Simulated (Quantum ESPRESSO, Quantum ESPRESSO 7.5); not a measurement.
**Mo(110), 5 layers against a metal electrode: a series in the charge of the slab**

What law, if any, do the results for Mo(110), 5 layers against a metal electrode follow against the charge of the slab?

Calculated with Quantum ESPRESSO 7.5; plane-wave DFT, PBE, GBRV ultrasoft pseudopotentials.

## (1) Starting point

Symmetry: Im-3m, No. 229, cubic system. Conventional cell: a = 3.150 Å, b = 3.150 Å, c = 3.150 Å, α = 90.00°, β = 90.00°, γ = 90.00°. Nearest to Mo lie 8 Mo at 2.73 Å.

Set-up: The slab is relaxed neutral, then held. ESM with bc3: vacuum below and a metal electrode about 6 Å above the top atoms. Cold smearing of 0.02 Ry. Charges are set per cell from the starting area. The slabs take the lattice constants of the bulk relaxed by the same program.

Members 2, 3, 4.5, 6, 7 and 8 took the same steps and show in the table alone.

## (2) Relaxing cell and ions of the reference

The bulk crystal is relaxed in cell and atoms; the members are built on its lattice constants.

ref.vc.in

```
&control
  prefix = 'ref.vc'
  outdir = './out'
  pseudo_dir = './pseudo'
  nstep = 40
  forc_conv_thr = 0.0003
  calculation = 'vc-relax'
/
&system
  ibrav = 0
  nat = 1
  ntyp = 1
  ecutwfc = 50
  ecutrho = 250
  occupations = 'smearing'
  smearing = 'mv'
  degauss = 0.02
/
&electrons
  conv_thr = 1e-09
  mixing_beta = 0.4
  electron_maxstep = 120
/
&ions
/
&cell
  press_conv_thr = 0.3
/
ATOMIC_SPECIES
  Mo  95.9500  mo_pbe_v1.uspp.F.UPF
CELL_PARAMETERS angstrom
  -1.57500000000000 1.57500000000000 1.57500000000000
  1.57500000000000 -1.57500000000000 1.57500000000000
  1.57500000000000 1.57500000000000 -1.57500000000000
ATOMIC_POSITIONS crystal
  Mo  0.000000000000 0.000000000000 0.000000000000
K_POINTS automatic
  18 18 18 0 0 0
```

Run with:

```sh
$ OMP_NUM_THREADS=1 mpirun -n 4 pw.x -nk 4 -in ref.vc.in > ref.vc.out
```

The program printed:

```text
Program PWSCF v.7.5 starts
[citation notice left out]

     Parallel version (MPI & OpenMP), running on       4 processor cores
     Number of MPI processes:                 4
     Threads/MPI process:                     1

     MPI processes distributed on     1 nodes
[...]
Current dimensions of program PWSCF are:
     Max number of different atomic species (ntypx) = 10
     Max number of k-points (npk) =  40000
     Max angular momentum in pseudopotentials (lmaxx) =  4
     Message from routine setup:
     using ibrav=0 with symmetry is DISCOURAGED, use correct ibrav instead

     K-points division:     npool     =       4
     Subspace diagonalization in iterative solution of the eigenvalue problem:
     a serial algorithm will be used

     G-vector sticks info
     --------------------
     sticks:   dense  smooth     PW     G-vecs:    dense   smooth      PW
     Sum         487     399    159                 7011     5017    1253

     Using Slab Decomposition

     bravais-lattice index     =            0
     lattice parameter (alat)  =       5.1551  a.u.
     unit-cell volume          =     105.4625 (a.u.)^3
     number of atoms/cell      =            1
     number of atomic types    =            1
     number of electrons       =        14.00
     number of Kohn-Sham states=           11
     kinetic-energy cutoff     =      50.0000  Ry
     charge density cutoff     =     250.0000  Ry
     scf convergence threshold =      1.0E-09
     mixing beta               =       0.4000
     number of iterations used =            8  plain     mixing
     energy convergence thresh.=      1.0E-04
     force convergence thresh. =      3.0E-04
     press convergence thresh. =      3.0E-01
     Exchange-correlation= SLA  PW   PBE  PBE
                           (   1   4   3   4   0   0   0)
     nstep                     =           40

     celldm(1)=   5.155135  celldm(2)=   0.000000  celldm(3)=   0.000000
     celldm(4)=   0.000000  celldm(5)=   0.000000  celldm(6)=   0.000000

     crystal axes: (cart. coord. in units of alat)
               a(1) = (  -0.577350   0.577350   0.577350 )
               a(2) = (   0.577350  -0.577350   0.577350 )
               a(3) = (   0.577350   0.577350  -0.577350 )

     reciprocal axes: (cart. coord. in units 2 pi/alat)
               b(1) = ( -0.000000  0.866025  0.866025 )
               b(2) = (  0.866025 -0.000000  0.866025 )
               b(3) = (  0.866025  0.866025  0.000000 )

     PseudoPot. # 1 for Mo read from file:
     ./pseudo/mo_pbe_v1.uspp.F.UPF
     Pseudo is Ultrasoft + core correction, Zval = 14.0
     Generated by new atomic code, or converted to UPF format
     Using radial grid of  889 points,  6 beta functions with:
                l(1) =   0
                l(2) =   0
                l(3) =   1
                l(4) =   1
                l(5) =   2
                l(6) =   2
     Q(r) pseudized with  6 coefficients,  rinner =    1.000   1.000   1.000
                                                       1.000   1.000

     atomic species   valence    mass     pseudopotential
     Mo               14.00    95.95000     Mo( 1.00)

     48 Sym. Ops., with inversion, found

   Cartesian axes

     site n.     atom                  positions (alat units)
         1        Mo     tau(   1) = (   0.0000000   0.0000000   0.0000000  )

     number of k points=   195  Marzari-Vanderbilt smearing, width (Ry)=  0.0200

     Number of k-points >= 100: set verbosity='high' to print them.

     Dense  grid:     7011 G-vectors     FFT dimensions: (  25,  25,  25)

     Smooth grid:     5017 G-vectors     FFT dimensions: (  24,  24,  24)

     Estimated max dynamical RAM per process >      17.39 MB

     Estimated total dynamical RAM >      64.41 MB

     Check: negative core charge=   -0.000003

     Initial potential from superposition of free atoms

     starting charge      13.9989, renormalised to      14.0000
     Starting wfcs are   13 randomized atomic wfcs

     total cpu time spent up to now is        2.3 secs

     per-process dynamical memory:    17.1 Mb

     Self-consistent Calculation

     iteration #  1     ecut=    50.00 Ry     beta= 0.40
     Davidson diagonalization with overlap
     ethr =  1.00E-02,  avg # of iterations =  3.0

     Threshold (ethr) on eigenvalues was too large:
     Diagonalizing with lowered threshold

     Davidson diagonalization with overlap
     ethr =  2.66E-04,  avg # of iterations =  2.4

     total cpu time spent up to now is        4.6 secs

     total energy              =    -139.33598954 Ry
     estimated scf accuracy    <       0.03940304 Ry

     iteration #  2     ecut=    50.00 Ry     beta= 0.40
[...]
total energy              =    -139.33899589 Ry
     estimated scf accuracy    <       0.00396301 Ry

     iteration #  3     ecut=    50.00 Ry     beta= 0.40
[...]
total energy              =    -139.33965197 Ry
     estimated scf accuracy    <       0.00037880 Ry

     iteration #  4     ecut=    50.00 Ry     beta= 0.40
[...]
total energy              =    -139.33967028 Ry
     estimated scf accuracy    <       0.00001821 Ry

     iteration #  5     ecut=    50.00 Ry     beta= 0.40
[...]
total energy              =    -139.33967646 Ry
     estimated scf accuracy    <       0.00000266 Ry

     iteration #  6     ecut=    50.00 Ry     beta= 0.40
[...]
total energy              =    -139.33967715 Ry
     estimated scf accuracy    <       0.00000030 Ry

     iteration #  7     ecut=    50.00 Ry     beta= 0.40
[...]
total energy              =    -139.33967718 Ry
     estimated scf accuracy    <       0.00000001 Ry

     iteration #  8     ecut=    50.00 Ry     beta= 0.40
[...]
total energy              =    -139.33967718 Ry
     estimated scf accuracy    <          7.2E-09 Ry

     iteration #  9     ecut=    50.00 Ry     beta= 0.40
[...]
End of self-consistent calculation

     Number of k-points >= 100: set verbosity='high' to print the bands.

     the Fermi energy is    21.4004 ev

!    total energy              =    -139.33967718 Ry
     estimated scf accuracy    <          8.5E-11 Ry
     smearing contrib. (-TS)   =      -0.00020522 Ry
[...]
iteration #  4     ecut=    50.00 Ry     beta= 0.40
[...]
End of self-consistent calculation

     Number of k-points >= 100: set verbosity='high' to print the bands.

     the Fermi energy is    21.1981 ev

!    total energy              =    -139.33974035 Ry
     estimated scf accuracy    <          9.9E-12 Ry
     smearing contrib. (-TS)   =      -0.00022295 Ry
     internal energy E=F+TS    =    -139.33951739 Ry

     The total energy is F=E-TS. E is the sum of the following terms:
     one-electron contribution =     -18.28625967 Ry
     hartree contribution      =      17.80325391 Ry
     xc contribution           =     -19.35438191 Ry
     ewald contribution        =    -119.50212973 Ry

     convergence has been achieved in   4 iterations

     Forces acting on atoms (cartesian axes, Ry/au):

     atom    1 type  1   force =     0.00000000    0.00000000    0.00000000

     Total force =     0.000000     Total SCF correction =     0.000000

     Computing stress (Cartesian axis) and pressure

          total   stress  (Ry/bohr**3)                   (kbar)     P=        0.00
   0.00000002   0.00000000   0.00000000            0.00        0.00        0.00
   0.00000000   0.00000002   0.00000000            0.00        0.00        0.00
   0.00000000   0.00000000   0.00000002            0.00        0.00        0.00

     Energy error            =      8.2E-06 Ry
     Gradient error          =      0.0E+00 Ry/Bohr
     Cell gradient error     =      2.3E-03 kbar

     bfgs converged in   3 scf cycles and   2 bfgs steps
     (criteria: energy <  1.0E-04 Ry, force <  3.0E-04 Ry/Bohr, cell <  3.0E-01 kbar)

     End of BFGS Geometry Optimization

     Final enthalpy           =    -139.3397403454 Ry

     File ./out/ref.vc.bfgs deleted, as requested
Begin final coordinates
     new unit-cell volume =    106.32638 a.u.^3 (    15.75594 Ang^3 )
     density =     10.11229 g/cm^3

CELL_PARAMETERS (angstrom)
  -1.579288522   1.579288522   1.579288522
   1.579288522  -1.579288522   1.579288522
   1.579288522   1.579288522  -1.579288522

ATOMIC_POSITIONS (crystal)
Mo               0.0000000000        0.0000000000        0.0000000000
End final coordinates

[...]
Final scf calculation at the relaxed structure.
     The G-vectors are recalculated for the final unit cell
     Results may differ from those at the preceding step.

     G-vector sticks info
     --------------------
     sticks:   dense  smooth     PW     G-vecs:    dense   smooth      PW
     Sum         487     399    159                 7011     5089    1253

     Using Slab Decomposition

     bravais-lattice index     =            0
     lattice parameter (alat)  =       5.1551  a.u.
     unit-cell volume          =     106.3264 (a.u.)^3
     number of atoms/cell      =            1
     number of atomic types    =            1
     number of electrons       =        14.00
     number of Kohn-Sham states=           11
     kinetic-energy cutoff     =      50.0000  Ry
     charge density cutoff     =     250.0000  Ry
     scf convergence threshold =      1.0E-11
     mixing beta               =       0.4000
     number of iterations used =            8  plain     mixing
     press convergence thresh. =      3.0E-01
     Exchange-correlation= SLA  PW   PBE  PBE
                           (   1   4   3   4   0   0   0)

     celldm(1)=   5.155135  celldm(2)=   0.000000  celldm(3)=   0.000000
     celldm(4)=   0.000000  celldm(5)=   0.000000  celldm(6)=   0.000000

     crystal axes: (cart. coord. in units of alat)
               a(1) = (  -0.578922   0.578922   0.578922 )
               a(2) = (   0.578922  -0.578922   0.578922 )
               a(3) = (   0.578922   0.578922  -0.578922 )

     reciprocal axes: (cart. coord. in units 2 pi/alat)
               b(1) = (  0.000000  0.863674  0.863674 )
               b(2) = (  0.863674  0.000000  0.863674 )
               b(3) = (  0.863674  0.863674  0.000000 )

     PseudoPot. # 1 for Mo read from file:
     ./pseudo/mo_pbe_v1.uspp.F.UPF
     Pseudo is Ultrasoft + core correction, Zval = 14.0
     Generated by new atomic code, or converted to UPF format
     Using radial grid of  889 points,  6 beta functions with:
                l(1) =   0
                l(2) =   0
                l(3) =   1
                l(4) =   1
                l(5) =   2
                l(6) =   2
     Q(r) pseudized with  6 coefficients,  rinner =    1.000   1.000   1.000
                                                       1.000   1.000

     atomic species   valence    mass     pseudopotential
     Mo               14.00    95.95000     Mo( 1.00)

     48 Sym. Ops., with inversion, found

   Cartesian axes

     site n.     atom                  positions (alat units)
         1        Mo     tau(   1) = (   0.0000000   0.0000000   0.0000000  )

     number of k points=   195  Marzari-Vanderbilt smearing, width (Ry)=  0.0200

     Number of k-points >= 100: set verbosity='high' to print them.

     Dense  grid:     7011 G-vectors     FFT dimensions: (  25,  25,  25)

     Smooth grid:     5089 G-vectors     FFT dimensions: (  24,  24,  24)

     Estimated max dynamical RAM per process >      17.48 MB

     Estimated total dynamical RAM >      64.80 MB

     Check: negative core charge=   -0.000003

     Initial potential from superposition of free atoms

     starting charge      13.9989, renormalised to      14.0000
     Starting wfcs are   13 randomized atomic wfcs

     total cpu time spent up to now is       47.6 secs

     per-process dynamical memory:    24.5 Mb

     Self-consistent Calculation

     iteration #  1     ecut=    50.00 Ry     beta= 0.40
     Davidson diagonalization with overlap
     c_bands:  1 eigenvalues not converged
     c_bands:  1 eigenvalues not converged
     c_bands:  1 eigenvalues not converged
     c_bands:  1 eigenvalues not converged
     c_bands:  1 eigenvalues not converged
     ethr =  1.00E-06,  avg # of iterations = 12.9

     total cpu time spent up to now is       54.0 secs

     total energy              =    -139.33611768 Ry
     estimated scf accuracy    <       0.03997289 Ry

[...]
iteration # 11     ecut=    50.00 Ry     beta= 0.40
[...]
End of self-consistent calculation

     Number of k-points >= 100: set verbosity='high' to print the bands.

     the Fermi energy is    21.1981 ev

!    total energy              =    -139.33975913 Ry
     estimated scf accuracy    <          9.7E-12 Ry
     smearing contrib. (-TS)   =      -0.00022294 Ry
     internal energy E=F+TS    =    -139.33953619 Ry

     The total energy is F=E-TS. E is the sum of the following terms:
     one-electron contribution =     -18.28627314 Ry
     hartree contribution      =      17.80324901 Ry
     xc contribution           =     -19.35438233 Ry
     ewald contribution        =    -119.50212973 Ry

     convergence has been achieved in  11 iterations

     Forces acting on atoms (cartesian axes, Ry/au):

     atom    1 type  1   force =     0.00000000    0.00000000    0.00000000

     Total force =     0.000000     Total SCF correction =     0.000000

     Computing stress (Cartesian axis) and pressure

          total   stress  (Ry/bohr**3)                   (kbar)     P=        0.15
   0.00000101  -0.00000000   0.00000000            0.15       -0.00        0.00
  -0.00000000   0.00000101  -0.00000000           -0.00        0.15       -0.00
  -0.00000000  -0.00000000   0.00000101           -0.00       -0.00        0.15

[...]
=------------------------------------------------------------------------------=
   JOB DONE.
=------------------------------------------------------------------------------=
```

Elapsed: 85 s, on 4 MPI ranks of Intel Xeon at 2.50GHz (Skylake/Cascade Lake), shared host; peak memory 0.26 GiB; 4.3 min of CPU time.

Relaxation path:

```csv
step,energy less that of the first step (eV),largest force (eV/Å),volume (Å³)
1,0.0000,0.0000,15.63
2,-0.0007,0.0000,15.80
3,-0.0009,0.0000,15.76
4,-0.0011,0.0000,15.76
```

```csv
"conventional cell, symmetrised",before,after,change
a (Å),3.150,3.159,+0.3 %
b (Å),3.150,3.159,+0.3 %
c (Å),3.150,3.159,+0.3 %
volume (Å³/atom),15.63,15.76,+0.8 %
```

Final coordinates:

```cif
data_structure
_symmetry_space_group_name_H-M 'P 1'
_symmetry_Int_Tables_number 1
_cell_length_a 2.7354
_cell_length_b 2.7354
_cell_length_c 2.7354
_cell_angle_alpha 109.471
_cell_angle_beta 109.471
_cell_angle_gamma 109.471
_cell_volume 15.76
loop_
_atom_site_label
_atom_site_type_symbol
_atom_site_fract_x
_atom_site_fract_y
_atom_site_fract_z
_atom_site_occupancy
Mo1 Mo 0.00000 0.00000 0.00000 1
```

 The last row is no step: it is a fresh SCF in the final cell with a new plane-wave basis, -0 meV from the row before.

Numbers from this step:

```
free energy  : -1895.8140 eV
Fermi energy : 21.20 eV
```

(Continued in part 2 of 4.)

[Logs are printed without paths, hosts, clocks, repeated set-up lines and the standing remarks that a program may print on its own settings, such as how far it seeks lower states.]

[Hosts, paths, dates, database ids (printed as entryN), source tags and the programs' standing remarks are cut or masked in the printed files.]

[Maps of the electrostatic potential energy from the unnamed code leave out the sawtooth potential of an applied field or a dipole correction, so their vacuum need not be flat; planar profiles and work functions include it.]
